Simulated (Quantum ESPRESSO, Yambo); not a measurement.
# WSeS (2H monolayer (Janus)): G0W0 with Yambo, start to end, part 2 of 3

Aim: the G0W0 gap of WSeS (2H monolayer (Janus)) on PBE, step by step.

Quantum ESPRESSO 7.5 and Yambo 5.3.0; PBE and many-body steps on it, plane waves. Known limits of the many-body steps: not at the basis limit; exchange with frozen shells missing; no spin-orbit coupling.

So far. Step 2 (Ground state): The gap is direct, at (0.333, 0.333, 0.000). Step 3 (Bands along the symmetry lines): The gap is 1.695 eV, as in the run before at this level.

### Step 4. Empty states on the mesh, 9×9×1 mesh, 86 bands

Level of this step: DFT, PBE, plane waves, norm-conserving pseudopotentials (Quantum ESPRESSO).

The sums over transitions need many empty states on a uniform mesh; this step solves for them.

pw.in reads:

```
&control
  calculation = 'nscf'
  prefix = 'x'
  outdir = 'o'
  pseudo_dir = 'pseudo'
/
&system
  ibrav = 0
  nat = 3
  ntyp = 3
  ecutwfc = 78.0
  nbnd = 86
  force_symmorphic = .true.
/
&electrons
  conv_thr = 1e-9
  electron_maxstep = 80
  diago_full_acc = .true.
  diago_thr_init = 5e-6
/
ATOMIC_SPECIES
  W 183.84 W.upf
  S 32.06 S.upf
  Se 78.971 Se.upf
CELL_PARAMETERS angstrom
  3.2527246284 -0.0000000001 0.0000000000
  -1.6263623141 2.8169421597 0.0000000000
  0.0000000000 0.0000000000 16.0000000000
ATOMIC_POSITIONS crystal
  W 0.3333333333 0.6666666667 0.5036868736
  S 0.6666666667 0.3333333333 0.5997423433
  Se 0.6666666667 0.3333333333 0.3965707831
K_POINTS automatic
  9 9 1 0 0 0
```

Run with:

```console
$ OMP_NUM_THREADS=1 mpirun -n 4 pw.x -nk 4 -in pw.in > pw.out
```

Output:

```text
[banner, memory and clock lines left out]
Program PWSCF v.7.5 starts

     Atomic positions and unit cell read from directory:
     o/x.save/

     Message from routine setup:
     using ibrav=0 with symmetry is DISCOURAGED, use correct ibrav instead

     G-vector sticks info

     bravais-lattice index     =            0
     lattice parameter (alat)  =       6.1468  a.u.
     unit-cell volume          =     989.3314 (a.u.)^3
     number of atoms/cell      =            3
     number of atomic types    =            3
     number of electrons       =        36.00
     number of Kohn-Sham states=           86
     kinetic-energy cutoff     =      78.0000  Ry
     charge density cutoff     =     312.0000  Ry
     Exchange-correlation= PBE
                           (   1   4   3   4   0   0   0)

     celldm(1)=   6.146759  celldm(2)=   0.000000  celldm(3)=   0.000000
     celldm(4)=   0.000000  celldm(5)=   0.000000  celldm(6)=   0.000000

     crystal axes: (cart. coord. in units of alat)
               a(1) = (   1.000000  -0.000000   0.000000 )
               a(2) = (  -0.500000   0.866025   0.000000 )
               a(3) = (   0.000000   0.000000   4.918953 )

     reciprocal axes: (cart. coord. in units 2 pi/alat)
               b(1) = (  1.000000  0.577350 -0.000000 )
               b(2) = (  0.000000  1.154701 -0.000000 )
               b(3) = ( -0.000000 -0.000000  0.203295 )
     Pseudo is Norm-conserving + core correction, Zval = 14.0
     Generated using ONCVPSP code by D. R. Hamann
     Using radial grid of 1396 points,  8 beta functions with:
     Pseudo is Norm-conserving + core correction, Zval =  6.0
     Generated using ONCVPSP code by D. R. Hamann
     Using radial grid of 1146 points,  6 beta functions with:
     Pseudo is Norm-conserving + core correction, Zval = 16.0
     Generated using ONCVPSP code by D. R. Hamann
     Using radial grid of 1214 points,  6 beta functions with:
     W                14.00   183.84000     W ( 1.00)
     S                 6.00    32.06000     S ( 1.00)
     Se               16.00    78.97100     Se( 1.00)

      6 Sym. Ops. (no inversion) found

   Cartesian axes

     site n.     atom                  positions (alat units)
         1        W      tau(   1) = (  -0.0000000   0.5773503   2.4776121  )
         2        S      tau(   2) = (   0.5000000   0.2886751   2.9501045  )
         3        Se     tau(   3) = (   0.5000000   0.2886751   1.9507131  )

     number of k points=    12
                       cart. coord. in units 2pi/alat
        k(    1) = (   0.0000000   0.0000000   0.0000000), wk =   0.0246914
        k(    2) = (   0.0000000   0.1283001   0.0000000), wk =   0.1481481
        k(    3) = (   0.0000000   0.2566001   0.0000000), wk =   0.1481481
[...]
k(   11) = (   0.2222222   0.5132002   0.0000000), wk =   0.2962963
        k(   12) = (   0.3333333   0.5773503   0.0000000), wk =   0.0493827

     Dense  grid:    92101 G-vectors     FFT dimensions: (  36,  36, 180)

     The potential is recalculated from file :
     o/x.save/charge-density

     Starting wfcs are   23 randomized atomic wfcs +   63 random wfcs

     Band Structure Calculation

     End of band structure calculation

          k = 0.0000 0.0000 0.0000 ( 11539 PWs)   bands (ev):

   -72.6524 -46.1902 -46.1902 -46.1491 -46.1491 -46.1345 -36.8776 -36.7446
   -36.7446 -13.3325 -11.8476  -4.7733  -1.2842  -1.2842  -0.7981   0.1326
     0.1326   1.3376   4.2969   4.2969   4.5332   4.5332   5.8796   6.7394
[...]
31.2224  31.4797  32.2761  32.7408  32.7410  33.0436

          k = 0.0000 0.1283 0.0000 ( 11527 PWs)   bands (ev):

[...]
31.5077  32.3506  32.4566  32.8413  33.3710  33.7647

          k = 0.0000 0.2566 0.0000 ( 11563 PWs)   bands (ev):

[...]
28.3099  28.4098  28.5357  28.8636  29.6586  29.8539  30.1370  30.2323
    30.5204  30.7861  31.3632  31.6121  31.7339  32.2189  32.2733  32.5017
    32.7597  33.2306  33.4800  33.5460  33.9849  34.5731

          k = 0.0000 0.3849 0.0000 ( 11539 PWs)   bands (ev):

     [... further k-points ...]

     highest occupied, lowest unoccupied level (ev):     1.4013    3.0960

     XML data file, pseudopotentials, collected wavefunctions
```

Elapsed: 33 s, on 4 MPI ranks of Arm Neoverse V1, shared host; peak memory 0.65 GiB; 2.2 min of CPU time.

Numbers from this step:

| Item | Value |
| --- | --- |
| gap | 1.695 eV |
| k of the valence top | 0.3333, 0.3333, 0 |
| k of the conduction bottom | 0.3333, 0.3333, 0 |
| least direct gap | 1.695 eV |
| k points computed | 12 |
| lowest point of the top converged band, above the valence top | 31.64 eV |

On this mesh the gap is 1.695 eV.

### Step 5. Conversion and set-up

This step: Yambo 5.3.0; conversion and set-up on PBE, plane waves, norm-conserving pseudopotentials.

The states are converted to the many-body program's format and the q mesh is built.

Run with:

```console
$ (cd o/x.save; p2y > p2y.log; mv SAVE ../..); yambo > setup.log
```

Output:

```text
 Yambo, version 5.3.0

 [02] CORE Variables Setup
 =========================

  [02.01] Unit cells
  ==================

  Cell kind             :  HCP
  Atoms in the cell     :  W  S  Se
  number of W  atoms    :  1
  number of S  atoms    :  1
  number of Se atoms    :  1

  List of atomic masses
  Mass of W     :  183.8400
  Mass of S     :  32.06000
  Mass of Se    :  78.97100

  List of atomic coordinates    : [cc]
  W1       : -0.18136E-09   3.5488       15.229      order 1
  S1       :   3.07338   1.77442  18.13358  order 2
  Se1       :   3.07338   1.77442  11.99056  order 3

  Alat factors          :   6.14676   5.32325  30.23562 [a.u.]
  Direct lattice volume :  989.3314 [a.u.]
  Direct lattice vectors:  A[ 1 ]  A[ 2 ]  A[ 3 ]
   A[ 1 ]:   1.0000     -0.35499E-10   0.0000      [iru]
    6.1468     -0.18897E-09   0.0000      [cc]
   A[ 2 ]: -0.500000  1.000000  0.000000  [iru]
  -3.073379  5.323249  0.000000  [cc]
   A[ 3 ]:  0.000000  0.000000  1.000000  [iru]
    0.00000   0.00000  30.23562  [cc]

  Recip. lattice volume :  0.250725 [a.u.]
  Recip. lattice vectors:  B[ 1 ]  B[ 2 ]  B[ 3 ]
   B[ 1 ]:  1.000000  0.500000  0.000000  [iku]
   1.022195  0.590164 -0.000000  [cc]
   B[ 2 ]:  0.35499E-10   1.0000       0.0000      [iku]
   0.36287E-10   1.1803      -0.0000      [cc]
   B[ 3 ]:  0.000000  0.000000  1.000000  [iku]
  -0.000000 -0.000000  0.207807  [cc]

  [02.02] Symmetries
  ==================

  Inversion symmetry    : yes
  Spatial inversion     : no
  Inversion index       :   7
  K-space Time-reversal : yes
  Magnetic symmetries   : no
  Time-reversal derived K-space symmetries:   7  12
  Group table correct   : yes
  Symmetries units      :  [cc]

   [S  1]:   1.0000      0.30726E-26   0.0000      0.12683E-15   1.0000       0.0000       0.0000       0.0000       1.0000
   [S  2]: -0.500000  0.866025  0.000000 -0.866025 -0.500000  0.000000  0.000000  0.000000  1.000000
   [S  3]: -0.500000 -0.866025  0.000000  0.866025 -0.500000  0.000000  0.000000  0.000000  1.000000
   [S  4]:  -1.0000      0.61487E-10   0.0000      0.70999E-10   1.0000       0.0000       0.0000       0.0000       1.0000
   [S  5]:  0.500000  0.866025  0.000000  0.866025 -0.500000  0.000000  0.000000  0.000000  1.000000
   [S  6]:  0.500000 -0.866025  0.000000 -0.866025 -0.500000  0.000000  0.000000  0.000000  1.000000
   [S* 7]:  -1.0000     -0.30726E-26  -0.0000     -0.12683E-15  -1.0000      -0.0000      -0.0000      -0.0000      -1.0000
   [S* 8]:  0.500000 -0.866025 -0.000000  0.866025  0.500000 -0.000000 -0.000000 -0.000000 -1.000000
   [S* 9]:  0.500000  0.866025 -0.000000 -0.866025  0.500000 -0.000000 -0.000000 -0.000000 -1.000000
   [S*10]:   1.0000     -0.61487E-10  -0.0000     -0.70999E-10  -1.0000      -0.0000      -0.0000      -0.0000      -1.0000
   [S*11]: -0.500000 -0.866025 -0.000000 -0.866025  0.500000 -0.000000 -0.000000 -0.000000 -1.000000
[...]
WF components:  11527
  K [ 3]         [rlu]: -0.23022E-27  0.22222       0.0000
         WF components:  11563
[...]
K [ 8]         [rlu]:  0.111111  0.333333  0.000000
[...]
K [ 9]         [rlu]:  0.111111  0.444444  0.000000
[...]
K [10]         [rlu]:  0.222222  0.222222  0.000000
[...]
K [11]         [rlu]:  0.222222  0.333333  0.000000
         WF components:  11481
  K [12]         [rlu]:  0.333333  0.333333  0.000000
         WF components:  11412

  [02.05] Energies & Occupations
  ==============================

  [X] === General ===
  [X] Electronic Temperature                        :  0.000000  0.000000 [eV K]
  [X] Bosonic    Temperature                        :  0.000000  0.000000 [eV K]
  [X] Finite Temperature mode                       : no
  [X] El. density                                   :  0.24556E+24 [cm-3]
  [X] Fermi Level                                   :  1.401329 [eV]

  [X] === Gaps and Widths ===
  [X] Conduction Band Min                           :  1.694716 [eV]
  [X] Valence Band Max                              :  0.000000 [eV]
  [X] Filled Bands                                  :  18
  [X] Empty Bands                                   :   19   86
  [X] Direct Gap                                    :  1.694716 [eV]
  [X] Direct Gap localized at k                     :  12
  [X] Indirect Gap                                  :  1.694716 [eV]
  [X] Indirect Gap between kpts                     :  12  12
  [X] Last valence band width                       :  1.114604 [eV]
  [X] 1st conduction band width                     :  1.200854 [eV]

  E @ K [ 1]:  [eV]
  -74.05367 -47.59153 -47.59153 -47.55042 -47.55042 -47.53586 -38.27889 -38.14589
[...]
occ @ K [ 1]
[...]
E @ K [ 2]:  [eV]
[...]
occ @ K [ 2]
[...]
E @ K [ 3]:  [eV]
[...]
occ @ K [ 3]
[...]
E @ K [ 8]:  [eV]
[...]
occ @ K [ 8]
[...]
E @ K [ 9]:  [eV]
[...]
occ @ K [ 9]
[...]
E @ K [10]:  [eV]
[...]
occ @ K [10]
[...]
E @ K [11]:  [eV]
[...]
occ @ K [11]
[...]
E @ K [12]:  [eV]
[...]
occ @ K [12]
[...]
0.000000  0.000000  0.000000  0.000000  0.000000  0.000000  0.000000  0.000000
   0.000000  0.000000  0.000000  0.000000  0.000000  0.000000  0.000000  0.000000

 [03] Transferred momenta grid and indexing
 ==========================================

 IBZ Q-points                                      :  12
 BZ  Q-points                                      :   81

 K/Q-points units:
 rlu = crystal or reduced units; cc = cartesian coordinates; iku = interal k-units

 Q [ 1]         [rlu]:  0.000000  0.000000  0.000000
 Q [ 2]         [rlu]:  0.16272E-16  0.11111       0.0000
 Q [ 3]         [rlu]:  0.32544E-16  0.22222       0.0000
[...]
Q [ 8]         [rlu]:  0.111111  0.333333  0.000000
 Q [ 9]         [rlu]:  0.111111  0.444444  0.000000
 Q [10]         [rlu]:  0.222222  0.222222  0.000000
 Q [11]         [rlu]:  0.222222  0.333333  0.000000
 Q [12]         [rlu]:  0.333333  0.333333  0.000000

  [03.01] X indexes
  =================

   [03.01.01] Sigma indexes
   ========================

 [06] Game Over & Game summary
```

[end of part 2 of 3]

[Paths, hosts, dates, memory and timing lines, banners, echoed tables and standing remarks are left out of the program output.]

[Logs are printed without paths, hosts, clocks, repeated set-up lines and the standing remarks that a program may print on its own settings, such as how far it seeks lower states.]

[Runs of the session that timed out or met a known fault of the program may be left out.]

[Hosts, paths, dates, database ids (printed as entryN), source tags and the programs' standing remarks are cut or masked in the printed files.]
